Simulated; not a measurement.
# I(V) of Ir(111) + 3 layers Zn(0001) / 4.0 Å vacuum / Ir(111)

Aim: the current through Ir(111) + 3 layers Zn(0001) / 4.0 Å vacuum / Ir(111) against voltage, with the density solved under bias.

Calculated with an electronic-structure code; plane-wave DFT, PBE, PAW files; density and current solved under bias between two reservoirs (Landauer), atoms on ideal sites; PAW set soft_1.

## (1) Starting point

The cell holds 25 atoms: 22 Ir and 3 Zn. Its edges and angles: a = 2.715 Å, b = 2.715 Å, c = 69.399 Å, α = 90.0°, β = 90.0°, γ = 120.0°. It derives from Ir and Zn. Regions: left lead, 14 atoms (11 Ir and 3 Zn); right lead, 11 atoms (11 Ir). Vacuum lies along c.

## (2) Under bias

The density is solved on a 8×8 mesh with one point along the slab's normal, since vacuum closes the cell; the transmission takes a finer 18×18 mesh, because tunnelling weighs small parts of the zone. The current is taken at 300 K, and the energy step of 0.036 eV resolves that Fermi function; the density is filled with the wider smearing of 0.1 eV, which the coarser mesh needs. The outer part of each lead acts as a reservoir. Both signs of the bias are run because the two electrodes differ.

Contents of input.yaml:

```yaml
crystal:
  lattice:
    - [2.7148657757, 0.0, 0.0]
    - [-1.3574328878, 2.3511427296, 0.0]
    - [0.0, 0.0, 69.3993301442]
  atoms:
    - { symbol: Ir, position: [0.0, 0.0, 0.1008655269] }
    - { symbol: Ir, position: [0.3333333333, 0.6666666667, 0.1328064493] }
    - { symbol: Ir, position: [0.6666666667, 0.3333333333, 0.1647473718] }
    - { symbol: Ir, position: [0.0, 0.0, 0.1966882943] }
    - { symbol: Ir, position: [0.3333333333, 0.6666666667, 0.2286292168] }
    - { symbol: Ir, position: [0.6666666667, 0.3333333333, 0.2605701392] }
    - { symbol: Ir, position: [0.0, 0.0, 0.2925110617] }
    - { symbol: Ir, position: [0.3333333333, 0.6666666667, 0.3244519842] }
    - { symbol: Ir, position: [0.6666666667, 0.3333333333, 0.3563929066] }
    - { symbol: Ir, position: [0.0, 0.0, 0.3883338291] }
    - { symbol: Ir, position: [0.3333333333, 0.6666666667, 0.4202747516] }
    - { symbol: Zn, position: [0.6666666667, 0.3333333333, 0.4534137311] }
    - { symbol: Zn, position: [0.3333333333, 0.6666666667, 0.4877507678] }
    - { symbol: Zn, position: [0.6666666667, 0.3333333333, 0.5220878045] }
    - { symbol: Ir, position: [0.0, 0.0, 0.5797252484] }
    - { symbol: Ir, position: [0.3333333333, 0.6666666667, 0.6116661709] }
    - { symbol: Ir, position: [0.6666666667, 0.3333333333, 0.6436070934] }
    - { symbol: Ir, position: [0.0, 0.0, 0.6755480158] }
    - { symbol: Ir, position: [0.3333333333, 0.6666666667, 0.7074889383] }
    - { symbol: Ir, position: [0.6666666667, 0.3333333333, 0.7394298608] }
    - { symbol: Ir, position: [0.0, 0.0, 0.7713707832] }
    - { symbol: Ir, position: [0.3333333333, 0.6666666667, 0.8033117057] }
    - { symbol: Ir, position: [0.6666666667, 0.3333333333, 0.8352526282] }
    - { symbol: Ir, position: [0.0, 0.0, 0.8671935507] }
    - { symbol: Ir, position: [0.3333333333, 0.6666666667, 0.8991344731] }
kpoints:
  mp_grid: { grid: [8, 8, 1] }
hamiltonian:
  xc: pbe
  pseudopotentials: { kind: paw, paw: { folder: soft_1 } }
scf:
  occupations: { method: fermi_dirac, width: 0.1 }
  max_iter: 80
output:
  current_voltage:
    leads: [[4, 5], [18, 19]]
    bias: [0.5, -0.5, 1.0, -1.0]
    kmesh: [18, 18]
    de: 0.036
    electrode_ends: [13, 14]
  write_potential: true
  write_density: true
  volumetric_format: npy
  elf: true
```

Command:

```
dft run input.yaml --threads 4 --pin off --max-ram 15360MiB --backend cpu --events-out ev --progress --plain --runs-dir out
```

Numbers of over 12 decimals in the logs are rounded to 6 here.

The log of the run:

```text
Engine: dft, aarch64-unknown-linux-gnu
Pseudopotentials: kind: paw
Pseudopotential: Ir, paw, valence charge 17, recommended cutoff 420 eV (normal), soft_1/Ir.paw
Pseudopotential: Zn, paw, valence charge 12, recommended cutoff 420 eV (normal), soft_1/Zn.paw
Functional definition: PBE
  parameter kappa = 0.804
  parameter beta = 0.066725
  exchange = pbe_x(kappa = kappa, mu = beta*pi^2/3)
  correlation = pbe_c(beta = beta)
Crystal: 25 atoms, lattice volume = 442.978 Å³
Basis set: ecut = 420 eV, 8745 PW (Γ)
Bands: 246, of which v1, the nominal top of the filled ones, is band 205 counted from 1 (204 counted from 0)
Symmetry: 6 space group operations
Space group: P3m1 (ITA 156), of the structure as read, at distance tolerance 7.6e-5 Å
k-points: 10 of 64 (time reversal used)
Non-local potential: Ir, projectors of the file, l = 0: 3, l = 1: 2, l = 2: 2, l = 3: 1
Non-local potential: Zn, projectors of the file, l = 0: 2, l = 1: 2, l = 2: 3, l = 3: 1
PAW form: soft (Blöchl's): semilocal exchange-correlation on the pseudo side does not see the compensation charge
PAW one-centre angular grid: Ir, 590 points (default); XC on 64 Gauss nodes
PAW one-centre angular grid: Zn, 590 points (default); XC on 64 Gauss nodes
Initial wavefunctions: pseudopotential atomic-orbital guess
Functional: x = pbe(κ = 0.804, μ = 0.219515), c = pbe(β = 0.066725)
SCF iter   1: F=—  HF=-272568.588441 eV  |F-HF|=—  |Δ(HF+E_count)|=         —  Δρ=4.74e-2  dr2=2.44e2  ethr=3.10e-3  ⟨swp⟩=6.9  Hψ=9729  notcnv=0  defer=38
preconditioner: auto → LDOS  [metal: Δε(μ)=0.023 eV  Ē_g=7.112 eV  σ=0.100 eV  W_gap=0.06  n_scr=100 (ndim 8)  ℏωp=27.0 eV  f_vac=0.170  D(μ)=29.44/eV (n_scr^D=370)  β→1.0]
SCF iter   2: F=—  HF=-272566.634242 eV  |F-HF|=—  |Δ(HF+E_count)|=    1.95e0  Δρ=4.10e-2  dr2=2.96e1  ethr=3.10e-3  ⟨swp⟩=4.2  Hψ=5276  notcnv=0  defer=100
SCF iter   3: F=—  HF=-272564.883020 eV  |F-HF|=—  |Δ(HF+E_count)|=    1.75e0  Δρ=2.09e-2  dr2=1.78e0  ethr=3.10e-3  ⟨swp⟩=2.8  Hψ=4319  notcnv=0  defer=95
SCF iter   4: F=—  HF=-272564.351693 eV  |F-HF|=—  |Δ(HF+E_count)|=   5.31e-1  Δρ=5.29e-3  dr2=3.11e-1  ethr=4.35e-4  ⟨swp⟩=3.1  Hψ=5224  notcnv=0  defer=98
SCF iter   5: F=—  HF=-272564.339009 eV  |F-HF|=—  |Δ(HF+E_count)|=   1.27e-2  Δρ=1.65e-3  dr2=8.41e-2  ethr=7.57e-5  ⟨swp⟩=2.0  Hψ=3900  notcnv=0  defer=97
SCF iter   6: F=—  HF=-272564.340379 eV  |F-HF|=—  |Δ(HF+E_count)|=   1.37e-3  Δρ=7.81e-4  dr2=6.23e-3  ethr=2.05e-5  ⟨swp⟩=1.8  Hψ=2894  notcnv=0  defer=97
SCF iter   7: F=—  HF=-272564.339564 eV  |F-HF|=—  |Δ(HF+E_count)|=   8.14e-4  Δρ=2.00e-4  dr2=9.04e-4  ethr=1.52e-6  ⟨swp⟩=2.9  Hψ=3828  notcnv=0  defer=97
SCF iter   8: F=—  HF=-272564.339592 eV  |F-HF|=—  |Δ(HF+E_count)|=   2.79e-5  Δρ=1.56e-4  dr2=1.77e-4  ethr=2.21e-7  ⟨swp⟩=2.3  Hψ=3650  notcnv=0  defer=97
SCF iter   9: F=—  HF=-272564.339601 eV  |F-HF|=—  |Δ(HF+E_count)|=   8.98e-6  Δρ=5.60e-5  dr2=3.12e-5  ethr=4.33e-8  ⟨swp⟩=2.9  Hψ=3669  notcnv=0  defer=97
SCF iter  10: F=—  HF=-272564.340027 eV  |F-HF|=—  |Δ(HF+E_count)|=   4.26e-4  Δρ=2.13e-5  dr2=6.62e-6  ethr=7.61e-9  ⟨swp⟩=2.3  Hψ=3835  notcnv=0  defer=97
SCF iter  11: F=—  HF=-272564.340027 eV  |F-HF|=—  |Δ(HF+E_count)|=   4.59e-7  Δρ=9.94e-6  dr2=1.37e-6  ethr=1.61e-9  ⟨swp⟩=2.2  Hψ=3587  notcnv=0  defer=97
SCF iter  12: F=—  HF=-272564.340027 eV  |F-HF|=—  |Δ(HF+E_count)|=   1.05e-7  Δρ=4.24e-6  dr2=3.18e-7  ethr=3.33e-10  ⟨swp⟩=2.3  Hψ=3737  notcnv=0  defer=97
SCF iter  13: F=-272564.340027 eV  HF=-272564.340027 eV  |F-HF|=3.68e-8  |Δ(HF+E_count)|=   3.21e-8  Δρ=1.39e-6  dr2=3.88e-8  ethr=2.44e-11  ⟨swp⟩=15.6  Hψ=8458  notcnv=0
SCF 1 converged in 13 iterations: F = -272564.340027 eV  dr2 = 3.88e-8
  greatest PAW one-centre occupation: 1.000 electrons in one spin orbital (limit 2), on the Ir atom at site 2 (counted from 0), in its partial waves of l = 0
bias +0 V, iteration  1: dr2 3.60e-2 eV, mean Fermi level 18.1784 eV
bias +0 V, iteration  2: dr2 2.05e-3 eV, mean Fermi level 18.1807 eV
bias +0 V, iteration  3: dr2 5.88e-4 eV, mean Fermi level 18.1798 eV
bias +0 V, iteration  4: dr2 4.09e-5 eV, mean Fermi level 18.1801 eV
bias +0 V, iteration  5: dr2 3.47e-6 eV, mean Fermi level 18.1802 eV
bias +0 V, iteration  6: dr2 1.17e-6 eV, mean Fermi level 18.1803 eV
bias +0 V, iteration  7: dr2 1.23e-7 eV, mean Fermi level 18.1803 eV
bias +0 V, iteration  8: dr2 1.86e-8 eV, mean Fermi level 18.1803 eV
bias +0.5 V, iteration  1: dr2 1.36e3 eV, mean Fermi level 18.1691 eV
bias +0.5 V, iteration  2: dr2 4.46e2 eV, mean Fermi level 18.1770 eV
bias +0.5 V, iteration  3: dr2 1.11e0 eV, mean Fermi level 18.1766 eV
bias +0.5 V, iteration  4: dr2 3.69e-1 eV, mean Fermi level 18.1736 eV
bias +0.5 V, iteration  5: dr2 2.13e-2 eV, mean Fermi level 18.1649 eV
bias +0.5 V, iteration  6: dr2 2.77e-3 eV, mean Fermi level 18.1661 eV
bias +0.5 V, iteration  7: dr2 9.39e-5 eV, mean Fermi level 18.1665 eV
bias +0.5 V, iteration  8: dr2 9.40e-6 eV, mean Fermi level 18.1664 eV
bias +0.5 V, iteration  9: dr2 8.84e-7 eV, mean Fermi level 18.1664 eV
bias +0.5 V, iteration 10: dr2 1.32e-7 eV, mean Fermi level 18.1664 eV
bias +0.5 V, iteration 11: dr2 2.76e-8 eV, mean Fermi level 18.1664 eV
bias -0.5 V, iteration  1: dr2 1.75e-1 eV, mean Fermi level 18.1953 eV
bias -0.5 V, iteration  2: dr2 1.21e-2 eV, mean Fermi level 18.1988 eV
bias -0.5 V, iteration  3: dr2 4.95e-4 eV, mean Fermi level 18.1999 eV
bias -0.5 V, iteration  4: dr2 2.44e-5 eV, mean Fermi level 18.2003 eV
bias -0.5 V, iteration  5: dr2 8.93e-6 eV, mean Fermi level 18.1998 eV
bias -0.5 V, iteration  6: dr2 2.15e-6 eV, mean Fermi level 18.1999 eV
bias -0.5 V, iteration  7: dr2 4.92e-7 eV, mean Fermi level 18.1999 eV
bias -0.5 V, iteration  8: dr2 7.46e-8 eV, mean Fermi level 18.2000 eV
bias +1 V, iteration  1: dr2 1.31e0 eV, mean Fermi level 18.1460 eV
bias +1 V, iteration  2: dr2 2.61e-1 eV, mean Fermi level 18.1517 eV
bias +1 V, iteration  3: dr2 4.65e-2 eV, mean Fermi level 18.1587 eV
bias +1 V, iteration  4: dr2 1.93e-3 eV, mean Fermi level 18.1607 eV
bias +1 V, iteration  5: dr2 1.35e-3 eV, mean Fermi level 18.1593 eV
bias +1 V, iteration  6: dr2 4.31e-5 eV, mean Fermi level 18.1597 eV
bias +1 V, iteration  7: dr2 6.05e-6 eV, mean Fermi level 18.1598 eV
bias +1 V, iteration  8: dr2 6.11e-7 eV, mean Fermi level 18.1598 eV
bias +1 V, iteration  9: dr2 2.19e-7 eV, mean Fermi level 18.1598 eV
bias +1 V, iteration 10: dr2 1.08e-8 eV, mean Fermi level 18.1598 eV
bias -1 V, iteration  1: dr2 1.38e0 eV, mean Fermi level 18.2031 eV
bias -1 V, iteration  2: dr2 7.50e-2 eV, mean Fermi level 18.2136 eV
bias -1 V, iteration  3: dr2 1.07e-2 eV, mean Fermi level 18.2165 eV
bias -1 V, iteration  4: dr2 4.62e-4 eV, mean Fermi level 18.2172 eV
bias -1 V, iteration  5: dr2 1.00e-3 eV, mean Fermi level 18.2160 eV
bias -1 V, iteration  6: dr2 7.42e-5 eV, mean Fermi level 18.2163 eV
bias -1 V, iteration  7: dr2 2.21e-5 eV, mean Fermi level 18.2167 eV
bias -1 V, iteration  8: dr2 7.50e-7 eV, mean Fermi level 18.2167 eV
bias -1 V, iteration  9: dr2 1.10e-7 eV, mean Fermi level 18.2167 eV
bias -1 V, iteration 10: dr2 6.59e-9 eV, mean Fermi level 18.2167 eV
transmission: 179 of 1776 steps passed
transmission: 356 of 1776 steps passed
[...]
transmission: 1776 of 1776 steps passed
WARN: The output density's exchange-correlation potential varies sharply where the density is thin. Do not read a vacuum level from v_tot or v_xc, or from such a field of the output density. On a cell that repeats whose density bears no net charge and no dipole along the vacuum's axis use v_es (v_loc + v_h of the components); under efield.dipole_correction with no amplitude use v_es + v_field, which holds any externa [...]
SCF converged after 13 iterations
Free energy (F): -272564.340027 eV
Harris-Foulkes:  -272564.340027 eV  (|F-HF|=3.68e-8)
Internal energy: -272563.382579 eV  (E = F + TS)
E sigma→0 (E₀):  -272563.861303 eV
Entropy (-TS):   -0.957448 eV (-38.298 meV/atom)
Fermi energy:    18.176924 eV
--- Per-component energies (eV) ---
  E_band       = -4227.203933
  E_kinetic    = 12320.756454
  E_local      = -633559.865160  (includes V_loc(G=0)·N_el)
  E_nonlocal   = 6631.028704
  E_hartree    = 311802.274296
  E_xc         = -5300.789986
  E_vxc        = -5800.498478  (∫ρ·V_xc dr)
  E_paw        = -209522.006752  (= ΣΔE_a)
  E_vpaw       = -7423.301073  (= ΣTr[D̂ρ^β])
  E_aug_tail   = 0.006808  (compensation charges beyond the density's cutoff)
  E_ewald      = 245065.213057
  E_smearing   = -0.957448  (= −TS)
  E_closure    = 0.000000  (closes the sum)
  Σ components = -272564.340027   (vs F -272564.340027, Δ=0.00e0)
--- Band table (eV; the first three rows and the last of 10) ---
  k-point 0: bands = [... 201 lower, 16.9312, 16.9454, 16.9454, 16.9472, 16.9472, 16.9538, 16.9538, 17.0035, ... 37 higher]
  k-point 1: bands = [... 201 lower, 16.5831, 16.6129, 16.7425, 16.7864, 16.8085, 16.8184, 16.9207, 17.0612, ... 37 higher]
  k-point 2: bands = [... 201 lower, 16.8039, 16.9354, 16.9938, 17.0273, 17.1402, 17.1492, 17.2253, 17.3477, ... 37 higher]
  k-point 9: bands = [... 201 lower, 18.4772, 18.5120, 18.5321, 18.5977, 18.6793, 18.6907, 18.8039, 18.8558, ... 37 higher]
--- Current–voltage curve ---
  leads      : [4, 5] from 7.00 to 29.17 and [18, 19] from 40.23 to 62.40 Å, reservoirs outside 21.11 and 48.29
  electrodes : end at 36.23 and 40.23 Å
  density    : 272 bands, filled at a thermal energy of 1.000e-1 eV; current at 300 K
  bias (V)   current (A)   every other point   every other energy   edges, levels   drop (V)   electrons moved   misfit (meV)   iterations
        +0      0.0000e0            0.0000e0             0.0000e0        0.0000e0     +0.000            0.00e0           34.9   8
      +0.5     6.3190e-6           7.1288e-6            6.3246e-6       3.9990e-9     +0.471           8.33e-3           34.1   11
      -0.5    -7.1485e-6          -7.2801e-6           -7.1403e-6       1.0540e-8     -0.469          -8.23e-3           36.1   8
        +1     1.2902e-5           1.1934e-5            1.2922e-5       1.8132e-8     +0.929           1.45e-2           32.1   10
        -1    -1.4428e-5          -1.5215e-5           -1.4424e-5       5.9248e-9     -0.940          -1.61e-2           37.2   10
  At 0 V the conductance is 1.4541e-5 S, 2.2781e14 S/m².
```

The job ended after 15 min (4 threads of Arm Neoverse V1, shared host; peak memory 3.4 GiB; 54 min of CPU time).

This step gave:

| Item | Value |
| --- | --- |
| free energy | -272564.3400 eV |
| energy at zero smearing | -272563.8613 eV |
| Fermi energy | 18.18 eV |
| conductance at 0 V | 2.28e14 S/m² |
| conductance at 0 V per cell | 0.1877 G₀ |
| current at 0.5 V | 6.32e-6 A |
| voltage drop at 0.5 V | 0.4707 V |
| current at -0.5 V | -7.15e-6 A |
| voltage drop at -0.5 V | -0.4689 V |
| current at 1 V | 1.29e-5 A |
| voltage drop at 1 V | 0.9294 V |
| current at -1 V | -1.44e-5 A |
| voltage drop at -1 V | -0.9397 V |
| cell area | 6.383 Å² |
| I/V at the lowest positive bias, per cell | 0.1631 G₀ |

Cell area 6.383 Å². The current through one cell, I by bias:

| bias (V) | current through one cell, I (μA) |
| --- | --- |
| -1.000 | -14.4 |
| -0.500 | -7.15 |
| 0.000 | 0 |
| 0.500 | 6.32 |
| 1.000 | 12.9 |

Curves for up to five of the biases; the window between the two Fermi levels is ±V/2. Transmission per spin, zone mean against energy, zero at the mean Fermi level; read off at these points:

| energy (eV) | 0 V | 0.5 V | -0.5 V | 1 V | -1 V |
| --- | --- | --- | --- | --- | --- |
| -0.792 | - | - | - | 0.237 | 0.138 |
| -0.720 | - | - | - | 0.205 | 0.142 |
| -0.648 | - | - | - | 0.166 | 0.158 |
| -0.612 | - | - | - | 0.159 | 0.144 |
| -0.540 | - | 0.204 | 0.156 | 0.155 | 0.151 |
| -0.468 | - | 0.162 | 0.151 | 0.174 | 0.174 |
| -0.396 | - | 0.162 | 0.172 | 0.222 | 0.178 |
| -0.360 | - | 0.169 | 0.196 | 0.211 | 0.176 |
| -0.288 | 0.168 | 0.142 | 0.225 | 0.182 | 0.175 |
| -0.216 | 0.159 | 0.168 | 0.222 | 0.215 | 0.172 |
| -0.144 | 0.163 | 0.150 | 0.230 | 0.193 | 0.182 |
| -0.108 | 0.172 | 0.150 | 0.235 | 0.170 | 0.185 |
| -0.036 | 0.190 | 0.153 | 0.167 | 0.154 | 0.192 |
| 0.000 | 0.183 | 0.156 | 0.148 | 0.162 | 0.189 |
| 0.036 | 0.189 | 0.165 | 0.144 | 0.195 | 0.196 |
| 0.072 | 0.196 | 0.163 | 0.141 | 0.131 | 0.220 |
| 0.108 | 0.195 | 0.169 | 0.131 | 0.139 | 0.259 |
| 0.144 | 0.188 | 0.171 | 0.132 | 0.150 | 0.228 |
| 0.216 | 0.182 | 0.184 | 0.183 | 0.151 | 0.170 |
| 0.288 | 0.176 | 0.156 | 0.233 | 0.135 | 0.161 |
| 0.360 | - | 0.167 | 0.215 | 0.147 | 0.172 |
| 0.396 | - | 0.140 | 0.193 | 0.164 | 0.184 |
| 0.468 | - | 0.146 | 0.193 | 0.127 | 0.215 |
| 0.540 | - | 0.158 | 0.183 | 0.126 | 0.188 |
| 0.612 | - | - | - | 0.117 | 0.169 |
| 0.648 | - | - | - | 0.117 | 0.186 |
| 0.720 | - | - | - | 0.129 | 0.184 |
| 0.792 | - | - | - | 0.138 | 0.198 |

Open channels of the leads at 0 V, zone mean against energy, zero at the Fermi level:

| energy (eV) | channels left | channels right |
| --- | --- | --- |
| -0.288 | 1.45 | 1.45 |
| -0.252 | 1.45 | 1.45 |
| -0.216 | 1.45 | 1.45 |
| -0.180 | 1.41 | 1.41 |
| -0.144 | 1.41 | 1.41 |
| -0.108 | 1.41 | 1.41 |
| -0.072 | 1.49 | 1.49 |
| -0.036 | 1.52 | 1.52 |
| 0.000 | 1.56 | 1.56 |
| 0.036 | 1.65 | 1.65 |
| 0.072 | 1.69 | 1.69 |
| 0.108 | 1.65 | 1.65 |
| 0.144 | 1.73 | 1.73 |
| 0.180 | 1.80 | 1.80 |
| 0.216 | 1.84 | 1.84 |
| 0.252 | 1.78 | 1.78 |
| 0.288 | 1.71 | 1.71 |

Table of Hartree potential energy less that at 0 V, planar mean by z:

| z (Å) | 0.5 V (eV) | -0.5 V (eV) | 1 V (eV) | -1 V (eV) |
| --- | --- | --- | --- | --- |
| 2.5 | 0.0992 | -0.103 | 0.208 | -0.206 |
| 5.0 | 0.213 | -0.213 | 0.433 | -0.426 |
| 7.5 | 0.236 | -0.230 | 0.480 | -0.463 |
| 10.0 | 0.235 | -0.229 | 0.478 | -0.462 |
| 12.5 | 0.232 | -0.226 | 0.471 | -0.456 |
| 15.0 | 0.228 | -0.223 | 0.462 | -0.449 |
| 17.5 | 0.226 | -0.220 | 0.455 | -0.442 |
| 20.0 | 0.225 | -0.218 | 0.453 | -0.438 |
| 22.5 | 0.227 | -0.220 | 0.457 | -0.444 |
| 25.0 | 0.224 | -0.218 | 0.450 | -0.439 |
| 27.5 | 0.209 | -0.209 | 0.404 | -0.415 |
| 30.0 | 0.196 | -0.200 | 0.361 | -0.395 |
| 32.5 | 0.157 | -0.173 | 0.255 | -0.330 |
| 35.0 | 0.158 | -0.179 | 0.254 | -0.359 |
| 37.5 | 0.0660 | -0.0842 | 0.0881 | -0.141 |
| 40.0 | -0.248 | 0.238 | -0.460 | 0.470 |
| 42.5 | -0.257 | 0.248 | -0.494 | 0.504 |
| 45.0 | -0.248 | 0.254 | -0.484 | 0.508 |
| 47.5 | -0.247 | 0.252 | -0.481 | 0.502 |
| 50.0 | -0.248 | 0.253 | -0.483 | 0.503 |
| 52.5 | -0.252 | 0.258 | -0.495 | 0.512 |
| 55.0 | -0.258 | 0.263 | -0.508 | 0.524 |
| 57.5 | -0.262 | 0.267 | -0.516 | 0.532 |
| 60.0 | -0.264 | 0.270 | -0.520 | 0.537 |
| 62.5 | -0.264 | 0.270 | -0.520 | 0.537 |
| 65.0 | -0.226 | 0.223 | -0.437 | 0.443 |
| 67.5 | -0.110 | 0.106 | -0.207 | 0.209 |

ELF in the ca plane at fractional y = 0.667, with atoms of Ir and Zn within 0.2 Å of it. It is the smooth field of the valence electrons, not physical close to the nuclei.

Ten even steps from '0' (0.00) to '9' (0.57), each cell a mean:
```
55554577655567754455554322234444444433233321
55554577655567754455554322234444444433223321
67555566545456545566654433334433333433333431
99855545443445455799975544444321013444445531
98964555432345554898985666664310002356777531
98964555432345554898985666664310002356777631
99965545443455455799975554454321013455555531
77655455545556545567655433334432233443333431
```
Columns run along c (16.0 Å, from fractional 0.32 to 0.55 of the cell), rows up along a (2.7 Å). Atoms in or near the plane, at fractional coordinates: Ir at (0.32, 0.33), Ir at (0.42, 0.33), Zn at (0.49, 0.33).

[end of part 1 of 2]

[Logs are printed without paths, hosts, clocks, repeated set-up lines and the standing remarks that a program may print on its own settings, such as how far it seeks lower states.]

[Hosts, paths, dates, database ids (printed as entryN), source tags and the programs' standing remarks are cut or masked in the printed files.]
